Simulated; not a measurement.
# Simulated STM of Au(110)-(1x2)-As, hollow site

Wanted: filled- and empty-state images of Au(110)-(1x2)-As, hollow site.

Main program and level: unnamed code; plane-wave DFT, PBEsol, built-in PAW, in the first sound run; inputs show where later runs differ.

### Step 1. Set-up

The cell holds 11 atoms: 10 Au and 1 As. Cell: a = 8.160 Å, b = 2.885 Å, c = 23.491 Å, α = 90.0°, β = 90.0°, γ = 90.0°. Vacuum lies along c.

### Step 2. Relaxation

The structure is relaxed first, because levels and dipoles at a surface follow the positions of the outer atoms.

input.yaml reads:

```yaml
crystal:
  lattice:
    - [8.16, 0.0, 0.0]
    - [0.0, 2.8849956672, 0.0]
    - [0.0, 0.0, 23.4912402513]
  atoms:
    - { symbol: Au, position: [0.0, 0.0, 0.3618370043] }
    - { symbol: Au, position: [0.5, 0.0, 0.3618370043] }
    - { symbol: Au, position: [0.25, 0.5, 0.4232427802] }
    - { symbol: Au, position: [0.75, 0.5, 0.4232427802] }
    - { symbol: Au, position: [0.0, 0.0, 0.484648556] }
    - { symbol: Au, position: [0.5, 0.0, 0.484648556] }
    - { symbol: Au, position: [0.25, 0.5, 0.5460543319] }
    - { symbol: Au, position: [0.75, 0.5, 0.5460543319] }
    - { symbol: Au, position: [0.0, 0.0, 0.6074601078] }
    - { symbol: Au, position: [0.5, 0.0, 0.6074601078] }
    - { symbol: As, position: [0.25, 0.5, 0.6381629957] }
kpoints:
  mp_grid: { grid: [4, 10, 1] }
hamiltonian:
  xc: pbesol
scf:
  occupations: { method: fermi_dirac, width: 0.1 }
  convergence: { dr2_threshold: 1.0e-08 }
efield:
  axis: 3
  dipole_correction: true
  ramp_position: 0.97
  ramp_width: 0.06
relax:
  f_tol: 0.015
  max_steps: 90
  constraints: [{ sites: [0, 1, 2, 3] }]
output:
  write_potential: true
  write_density: true
  volumetric_format: npy
```

Started as:

```
$ dft run input.yaml --threads 4 --pin off --max-ram 12288MiB --backend cpu --events-out ev --progress --plain --runs-dir out
```

Numbers of over 12 decimals in the logs are rounded to 6 here.

The program printed:

```text
Engine: dft, aarch64-unknown-linux-gnu
Pseudopotentials: kind: paw
Pseudopotential: Au, paw, valence charge 19, recommended cutoff 420 eV (normal), Au.paw
Pseudopotential: As, paw, valence charge 15, recommended cutoff 420 eV (normal), As.paw
Functional definition: PBEsol
  exchange = pbesol_x
  correlation = pbesol_c
Crystal: 11 atoms, lattice volume = 553.021 Å³
Basis set: ecut = 420 eV, 10817 PW (Γ), exchange–correlation on 120×40×320 points (8 copies of the dense FFT grid, shifted against one another)
Bands: 123, of which v1, the nominal top of the filled ones, is band 103 counted from 1 (102 counted from 0)
Symmetry: 4 space group operations
Space group: Pmm2 (ITA 25), of the structure as read, at distance tolerance 8.2e-5 Å
k-points: 18 of 40
Non-local potential: Au, projectors of the file, l = 0: 3, l = 1: 2, l = 2: 2, l = 3: 1
Non-local potential: As, projectors of the file, l = 0: 2, l = 1: 2, l = 2: 3, l = 3: 1
PAW form: soft (Blöchl's): semilocal exchange-correlation on the pseudo side does not see the compensation charge
PAW frozen core: Au, regenerated for the run's functional, and the local potential with it (the file was generated under x = pbe(κ = 0.804, μ = 0.219515), c = pbe(β = 0.066725))
PAW frozen core: As, regenerated for the run's functional, and the local potential with it (the file was generated under x = pbe(κ = 0.804, μ = 0.219515), c = pbe(β = 0.066725))
PAW one-centre angular grid: Au, 590 points (default); XC on 64 Gauss nodes
PAW one-centre angular grid: As, 590 points (default); XC on 64 Gauss nodes
Initial density: superposition of atomic densities (neutral atoms: chi_scale 0, normalization atom), corrected by the library's trained network
Initial wavefunctions: pseudopotential atomic-orbital guess
Functional: x = pbesol(κ = 0.804, μ = 0.123457), c = pbesol(β = 0.046)
SCF iter   1: F=—  HF=-134879.770762 eV  |F-HF|=—  |Δ(HF+E_count)|=         —  Δρ=4.70e-3  dr2=1.28e0  ethr=1.77e-3  p=-0.043 e·Å  D=-1.42e-2 V/Å  ΔV_dip=0.33 eV  dr2_dipole=5.42e-1  V_vac-E_F(+/−)=5.02/4.68 eV  ⟨swp⟩=8.3  Hψ=10104  notcnv=0  defer=79
efield: sawtooth ramp at fractional position 0.9700 (set: `efield.ramp_position`, or a place that a band, a saddle search or an elastic batch's reference lends), width 0.0600; the density the first Hamiltonian is built on has a dipole p = -0.043 e·Å; the dipole correction subtracts the counter field D = -1.42e-2 V/Å, which shifts the + side's vacuum level by +0.33 eV against the − side's; the planar-averaged density in the ramp window peaks in size at 7.8e-6 e/Å³
preconditioner: auto → LDOS  [metal: Δε(μ)=0.007 eV  Ē_g=8.906 eV  σ=0.100 eV  W_gap=0.02  n_scr=92 (ndim 8)  ℏωp=16.9 eV  f_vac=0.612  D(μ)=4.31/eV (n_scr^D=22)  β→1.0]
SCF iter   2: F=—  HF=-134879.725053 eV  |F-HF|=—  |Δ(HF+E_count)|=   4.57e-2  Δρ=4.01e-3  dr2=1.10e-1  ethr=6.24e-4  p=0.049 e·Å  D=1.62e-2 V/Å  ΔV_dip=-0.38 eV  dr2_dipole=1.03e-2  V_vac-E_F(+/−)=4.85/5.23 eV  ⟨swp⟩=3.1  Hψ=3718  notcnv=0  defer=157
SCF iter   3: F=—  HF=-134879.698941 eV  |F-HF|=—  |Δ(HF+E_count)|=   2.61e-2  Δρ=1.16e-3  dr2=8.94e-3  ethr=5.39e-5  p=0.033 e·Å  D=1.07e-2 V/Å  ΔV_dip=-0.25 eV  dr2_dipole=5.36e-4  V_vac-E_F(+/−)=4.87/5.12 eV  ⟨swp⟩=2.8  Hψ=4821  notcnv=0  defer=157
SCF iter   4: F=—  HF=-134879.696661 eV  |F-HF|=—  |Δ(HF+E_count)|=   2.28e-3  Δρ=1.47e-4  dr2=3.14e-4  ethr=4.36e-6  p=0.036 e·Å  D=1.16e-2 V/Å  ΔV_dip=-0.27 eV  dr2_dipole=8.85e-5  V_vac-E_F(+/−)=4.87/5.14 eV  ⟨swp⟩=2.2  Hψ=3208  notcnv=0  defer=157
SCF iter   5: F=—  HF=-134879.696716 eV  |F-HF|=—  |Δ(HF+E_count)|=   5.53e-5  Δρ=4.74e-5  dr2=1.80e-5  ethr=1.53e-7  p=0.036 e·Å  D=1.19e-2 V/Å  ΔV_dip=-0.28 eV  dr2_dipole=4.07e-9  V_vac-E_F(+/−)=4.87/5.15 eV  ⟨swp⟩=2.1  Hψ=3117  notcnv=0  defer=157
SCF iter   6: F=—  HF=-134879.696712 eV  |F-HF|=—  |Δ(HF+E_count)|=   3.93e-6  Δρ=1.99e-5  dr2=4.38e-6  ethr=8.78e-9  p=0.036 e·Å  D=1.18e-2 V/Å  ΔV_dip=-0.28 eV  dr2_dipole=5.46e-9  V_vac-E_F(+/−)=4.87/5.15 eV  ⟨swp⟩=2.1  Hψ=3872  notcnv=0  defer=157
SCF iter   7: F=—  HF=-134879.696333 eV  |F-HF|=—  |Δ(HF+E_count)|=   3.80e-4  Δρ=6.15e-6  dr2=2.32e-7  ethr=2.13e-9  p=0.036 e·Å  D=1.18e-2 V/Å  ΔV_dip=-0.28 eV  dr2_dipole=5.49e-9  V_vac-E_F(+/−)=4.87/5.15 eV  ⟨swp⟩=3.3  Hψ=4624  notcnv=0  defer=143
SCF iter   8: F=—  HF=-134879.696333 eV  |F-HF|=—  |Δ(HF+E_count)|=   2.73e-7  Δρ=1.76e-6  dr2=2.70e-8  ethr=1.13e-10  p=0.036 e·Å  D=1.18e-2 V/Å  ΔV_dip=-0.28 eV  dr2_dipole=2.10e-9  V_vac-E_F(+/−)=4.87/5.15 eV  ⟨swp⟩=2.3  Hψ=3453  notcnv=0  defer=143
SCF iter   9: F=-134879.696333 eV  HF=-134879.696333 eV  |F-HF|=4.03e-8  |Δ(HF+E_count)|=   8.15e-8  Δρ=6.39e-7  dr2=2.97e-9  ethr=4.88e-12  p=0.036 e·Å  D=1.18e-2 V/Å  ΔV_dip=-0.28 eV  dr2_dipole=4.21e-11  V_vac-E_F(+/−)=4.87/5.15 eV  ⟨swp⟩=10.0  Hψ=15237  notcnv=0
SCF 1 converged in 9 iterations: F = -134879.696333 eV  dr2 = 2.97e-9
  greatest PAW one-centre occupation: 1.001 electrons in one spin orbital (limit 2), on the Au atom at site 7 (counted from 0), in its partial waves of l = 0
relax step   1: F+E_penalty+E_count = -134879.69633291 eV  Δ(F+E_penalty+E_count) = +0.000e0 eV  max|allowed force component| = 6.208e0 eV/Å  Δτ_max = 0.0000 Å  (9 SCF iters, accepted)
Initial density: handed on by an earlier stage of this run
Initial wavefunctions: those handed on with the density
iter 1 solved again at ethr=2.52e-4 eV; its pass at ethr=3.10e-3 eV (dr2=5.16e-1 eV) is discarded
SCF iter   1: F=—  HF=-134880.757666 eV  |F-HF|=—  |Δ(HF+E_count)|=         —  Δρ=7.32e-3  dr2=5.23e-1  ethr=2.52e-4  p=0.036 e·Å  D=1.18e-2 V/Å  ΔV_dip=-0.28 eV  dr2_dipole=4.39e-2  V_vac-E_F(+/−)=4.94/5.22 eV  ⟨swp⟩=2.0  Hψ=9008  notcnv=0  defer=145
efield: sawtooth ramp at fractional position 0.9700 (set: `efield.ramp_position`, or a place that a band, a saddle search or an elastic batch's reference lends), width 0.0600; the density the first Hamiltonian is built on has a dipole p = 0.036 e·Å; the dipole correction subtracts the counter field D = 1.18e-2 V/Å, which shifts the + side's vacuum level by -0.28 eV against the − side's; the planar-averaged density in the ramp window peaks in size at 5.3e-6 e/Å³
preconditioner: auto → LDOS  [metal: Δε(μ)=0.075 eV  Ē_g=8.723 eV  σ=0.100 eV  W_gap=0.18  n_scr=92 (ndim 8)  ℏωp=16.9 eV  f_vac=0.605  D(μ)=3.67/eV (n_scr^D=18)  β→1.0]
SCF iter   2: F=—  HF=-134880.755561 eV  |F-HF|=—  |Δ(HF+E_count)|=   2.11e-3  Δρ=4.86e-3  dr2=3.40e-1  ethr=2.52e-4  p=0.033 e·Å  D=1.07e-2 V/Å  ΔV_dip=-0.25 eV  dr2_dipole=2.82e-3  V_vac-E_F(+/−)=4.80/5.05 eV  ⟨swp⟩=2.4  Hψ=3633  notcnv=0  defer=145
[...]
SCF iter   7: F=—  HF=-134880.783484 eV  |F-HF|=—  |Δ(HF+E_count)|=   3.57e-4  Δρ=3.11e-6  dr2=9.07e-8  ethr=2.25e-10  p=0.032 e·Å  D=1.05e-2 V/Å  ΔV_dip=-0.25 eV  dr2_dipole=8.13e-10  V_vac-E_F(+/−)=4.85/5.10 eV  ⟨swp⟩=3.1  Hψ=4201  notcnv=0  defer=157
SCF iter   8: F=-134880.783484 eV  HF=-134880.783484 eV  |F-HF|=2.32e-8  |Δ(HF+E_count)|=   3.27e-7  Δρ=8.04e-7  dr2=4.84e-9  ethr=4.88e-12  p=0.032 e·Å  D=1.05e-2 V/Å  ΔV_dip=-0.25 eV  dr2_dipole=1.56e-10  V_vac-E_F(+/−)=4.85/5.10 eV  ⟨swp⟩=8.4  Hψ=15933  notcnv=0
SCF 3 converged in 8 iterations: F = -134880.783484 eV  dr2 = 4.84e-9
relax step   3: F+E_penalty+E_count = -134880.78348413 eV  Δ(F+E_penalty+E_count) = -1.053e-1 eV  max|allowed force component| = 4.179e-1 eV/Å  Δτ_max = 0.0928 Å  (8 SCF iters, accepted)
[...]
relax step   4: F+E_penalty+E_count = -134880.83244579 eV  Δ(F+E_penalty+E_count) = -4.896e-2 eV  max|allowed force component| = 1.477e-1 eV/Å  Δτ_max = 0.1446 Å  (9 SCF iters, accepted)
[...]
relax step   5: F+E_penalty+E_count = -134880.83630756 eV  Δ(F+E_penalty+E_count) = -3.862e-3 eV  max|allowed force component| = 7.996e-2 eV/Å  Δτ_max = 0.0619 Å  (8 SCF iters, accepted)
SCF iter   1: F=—  HF=-134880.839894 eV  |F-HF|=—  |Δ(HF+E_count)|=         —  Δρ=7.97e-4  dr2=2.69e-3  ethr=1.99e-5  p=0.039 e·Å  D=1.27e-2 V/Å  ΔV_dip=-0.30 eV  dr2_dipole=1.33e-6  V_vac-E_F(+/−)=4.79/5.09 eV  ⟨swp⟩=3.2  Hψ=4773  notcnv=0  defer=162
efield: sawtooth ramp at fractional position 0.9700 (set: `efield.ramp_position`, or a place that a band, a saddle search or an elastic batch's reference lends), width 0.0600; the density the first Hamiltonian is built on has a dipole p = 0.039 e·Å; the dipole correction subtracts the counter field D = 1.27e-2 V/Å, which shifts the + side's vacuum level by -0.30 eV against the − side's; the planar-averaged density in the ramp window peaks in size at 3.5e-6 e/Å³
preconditioner: auto → LDOS  [metal: Δε(μ)=0.045 eV  Ē_g=8.652 eV  σ=0.100 eV  W_gap=0.11  n_scr=92 (ndim 8)  ℏωp=16.9 eV  f_vac=0.604  D(μ)=3.81/eV (n_scr^D=22)  β→1.0]
SCF iter   2: F=—  HF=-134880.839864 eV  |F-HF|=—  |Δ(HF+E_count)|=   2.96e-5  Δρ=4.34e-4  dr2=3.68e-3  ethr=1.31e-6  p=0.040 e·Å  D=1.30e-2 V/Å  ΔV_dip=-0.31 eV  dr2_dipole=6.00e-4  V_vac-E_F(+/−)=4.77/5.08 eV  ⟨swp⟩=2.6  Hψ=4580  notcnv=0  defer=161
SCF iter   3: F=—  HF=-134880.839238 eV  |F-HF|=—  |Δ(HF+E_count)|=   6.26e-4  Δρ=9.12e-5  dr2=8.63e-5  ethr=1.31e-6  p=0.038 e·Å  D=1.25e-2 V/Å  ΔV_dip=-0.29 eV  dr2_dipole=1.49e-6  V_vac-E_F(+/−)=4.78/5.08 eV  ⟨swp⟩=2.0  Hψ=3257  notcnv=0  defer=161
SCF iter   4: F=—  HF=-134880.839197 eV  |F-HF|=—  |Δ(HF+E_count)|=   4.11e-5  Δρ=5.96e-5  dr2=4.26e-5  ethr=4.21e-8  p=0.039 e·Å  D=1.27e-2 V/Å  ΔV_dip=-0.30 eV  dr2_dipole=1.41e-7  V_vac-E_F(+/−)=4.78/5.08 eV  ⟨swp⟩=2.9  Hψ=4543  notcnv=0  defer=161
SCF iter   5: F=—  HF=-134880.839185 eV  |F-HF|=—  |Δ(HF+E_count)|=   1.17e-5  Δρ=2.28e-5  dr2=5.20e-6  ethr=2.08e-8  p=0.039 e·Å  D=1.26e-2 V/Å  ΔV_dip=-0.30 eV  dr2_dipole=2.21e-8  V_vac-E_F(+/−)=4.78/5.08 eV  ⟨swp⟩=2.1  Hψ=3062  notcnv=0  defer=161
SCF iter   6: F=—  HF=-134880.838834 eV  |F-HF|=—  |Δ(HF+E_count)|=   3.52e-4  Δρ=5.56e-6  dr2=3.79e-7  ethr=2.54e-9  p=0.039 e·Å  D=1.26e-2 V/Å  ΔV_dip=-0.30 eV  dr2_dipole=7.74e-9  V_vac-E_F(+/−)=4.78/5.08 eV  ⟨swp⟩=2.0  Hψ=3127  notcnv=0  defer=161
SCF iter   7: F=—  HF=-134880.838834 eV  |F-HF|=—  |Δ(HF+E_count)|=   3.39e-8  Δρ=1.22e-6  dr2=1.32e-8  ethr=1.85e-10  p=0.039 e·Å  D=1.26e-2 V/Å  ΔV_dip=-0.30 eV  dr2_dipole=1.06e-10  V_vac-E_F(+/−)=4.78/5.08 eV  ⟨swp⟩=2.0  Hψ=3358  notcnv=0  defer=161
SCF iter   8: F=-134880.838834 eV  HF=-134880.838834 eV  |F-HF|=4.54e-9  |Δ(HF+E_count)|=   2.24e-8  Δρ=3.86e-7  dr2=1.30e-9  ethr=4.88e-12  p=0.039 e·Å  D=1.26e-2 V/Å  ΔV_dip=-0.30 eV  dr2_dipole=1.23e-11  V_vac-E_F(+/−)=4.78/5.08 eV  ⟨swp⟩=9.9  Hψ=14967  notcnv=0
SCF 6 converged in 8 iterations: F = -134880.838834 eV  dr2 = 1.30e-9
relax step   6: F+E_penalty+E_count = -134880.83883356 eV  Δ(F+E_penalty+E_count) = -2.526e-3 eV  max|allowed force component| = 1.136e-2 eV/Å  Δτ_max = 0.0335 Å  (8 SCF iters, accepted)
NSCF: frozen V_eff on 18 k-points
the band table was solved once a step of the walk had ended and its energy, with any forces and stress, was formed, with the checks that follow a solve (11917 applications of the Hamiltonian). They found nothing against the state; the energy, forces and stress were not computed again (output.eigenvalues in the input reference)
SCF converged after 8 iterations
Free energy (F): -134880.838834 eV
Harris-Foulkes:  -134880.838834 eV  (|F-HF|=4.54e-9)
Internal energy: -134880.713279 eV  (E = F + TS)
E sigma→0 (E₀):  -134880.776057 eV
Entropy (-TS):   -0.125554 eV (-11.414 meV/atom)
Fermi energy:    3.438388 eV
Dipole field:    D = 0.012642 V/Å  (p = 0.038637 e·Å, saw-weighted, corrected)
Work function:   Φ+ = 4.7808 eV   Φ− = 5.0778 eV
Levels:          The Fermi level and band energies are counted from a zero that moves with the ramp; work functions are not
--- Per-component energies (eV) ---
  E_band       = -5626.811106
  E_kinetic    = 6143.938109
  E_local      = -299664.271443  (includes V_loc(G=0)·N_el)
  E_nonlocal   = 109.322548
  E_hartree    = 147003.903994
  E_xc         = -2337.502236
  E_vxc        = -2815.647944  (∫ρ·V_xc dr)
  E_paw        = -97451.531719  (= ΣΔE_a)
  E_vpaw       = -3408.063737  (= ΣTr[D̂ρ^β])
  E_aug_tail   = 0.014071  (compensation charges beyond the density's cutoff)
  E_efield     = 0.000244  (sawtooth field / dipole correction)
  E_vefield    = 0.097129  (∫n·V_field dr)
  E_ewald      = 111311.351933
  E_core_change = 4.061220  (= ΣΔE_core)
  E_smearing   = -0.125554  (= −TS)
  E_closure    = 0.000000  (closes the sum)
  Σ components = -134880.838834   (vs F -134880.838834, Δ=0.00e0)
--- Forces (eV/Å), atoms counted from 1 ---
  atom   1  Au     0.04155564    -0.00000000     0.51626688
  atom   2  Au    -0.04155564     0.00000000     0.51626688
  atom   3  Au    -0.00000000    -0.00000000    -0.50856001
  atom   4  Au    -0.00000000     0.00000000    -0.53401527
  atom   5  Au     0.00422537     0.00000000     0.00169824
  atom   6  Au    -0.00422537    -0.00000000     0.00169824
  atom   7  Au    -0.00000000     0.00000000     0.01135641
  atom   8  Au     0.00000000     0.00000000     0.00267993
  atom   9  Au     0.00293534    -0.00000000    -0.00236436
  atom  10  Au    -0.00293534     0.00000000    -0.00236436
  atom  11  As     0.00000000    -0.00000000    -0.00267399
  max |Σ_I F_I| component: 1.14e-5 eV/Å
--- Band table (eV; the first three rows and the last of 18) ---
  k-point 0: bands = [... 99 lower, 1.6786, 1.7196, 1.8254, 1.9900, 2.0876, 2.8747, 4.0490, 4.4590, ... 16 higher]
  k-point 1: bands = [... 99 lower, 1.6264, 1.8553, 2.1686, 2.2403, 2.6722, 3.5902, 4.2502, 4.7625, ... 16 higher]
  k-point 2: bands = [... 99 lower, 1.7754, 2.2868, 2.3893, 2.9366, 3.5628, 4.0952, 4.6352, 5.2008, ... 16 higher]
  k-point 17: bands = [... 99 lower, 3.6902, 3.7975, 4.1342, 4.1454, 4.7807, 5.3224, 5.9115, 5.9547, ... 16 higher]
--- Relaxed structure (6 steps of the walk, 6 accepted, 0 SCFs on fresh bases) ---
  F+E_penalty+E_count = -134880.83883356 eV   max|allowed force component| = 1.136e-2 eV/Å
  atoms:
    - { symbol: Au, position: [0.0, 0.0, 0.3618370043] }
    - { symbol: Au, position: [0.5, 0.0, 0.3618370043] }
    - { symbol: Au, position: [0.25, 0.500000, 0.423243] }
    - { symbol: Au, position: [0.750000, 0.500000, 0.423243] }
    - { symbol: Au, position: [-0.011030, 1.731809105663149e-18, 0.485734] }
    - { symbol: Au, position: [0.511030, -1.731809105663145e-18, 0.485734] }
    - { symbol: Au, position: [0.25, 0.500000, 0.540899] }
    - { symbol: Au, position: [0.750000, 0.500000, 0.556709] }
    - { symbol: Au, position: [0.00583734, -9.165165632203908e-19, 0.609827] }
    - { symbol: Au, position: [0.494163, 9.165165632203947e-19, 0.609827] }
    - { symbol: As, position: [0.25, 0.500000, 0.657046] }
```

Wall time 2.6 min (4 threads of Arm Neoverse V2, shared host); peak memory 2 GiB.

Relaxation path:

```
step  energy less that of the first step (eV)  largest force component (eV/Å)
   1                                   0.0000                          6.2075
   2                                  -0.9818                          0.7650
   3                                  -1.0872                          0.4179
   4                                  -1.1361                          0.1477
   5                                  -1.1400                          0.0800
   6                                  -1.1425                          0.0114
```

The run keeps the 4 symmetry operations that it works with, so distortions that break them were not tested.

The atoms that moved most (Å):

```csv
atom,dx,dy,dz,length
As11,0.000,0.000,0.444,0.444
Au8,0.000,0.000,0.250,0.250
Au7,0.000,0.000,-0.121,0.121
Au6,0.090,0.000,0.025,0.094
Au5,-0.090,0.000,0.025,0.094
Au9,0.048,0.000,0.056,0.073
Au10,-0.048,0.000,0.056,0.073
```

This step gave:

```yaml
energy_at_zero_smearing: -134880.7761 eV
work_function_upper_face: 4.781 eV
work_function_lower_face: 5.078 eV
dipole_along_the_normal: 0.03864 e·Å
step_between_the_vacuum_levels: -0.2970 eV
```

The relaxation took 6 steps and lowered the energy by 1.1 eV; the largest force on the free atoms ends at 0.011 eV/Å.

The work function of the upper face is 4.78 eV.

(Continued in part 2 of 3.)

[Logs are printed without paths, hosts, clocks, repeated set-up lines and the standing remarks that a program may print on its own settings, such as how far it seeks lower states.]

[Hosts, paths, dates, database ids (printed as entryN), source tags and the programs' standing remarks are cut or masked in the printed files.]
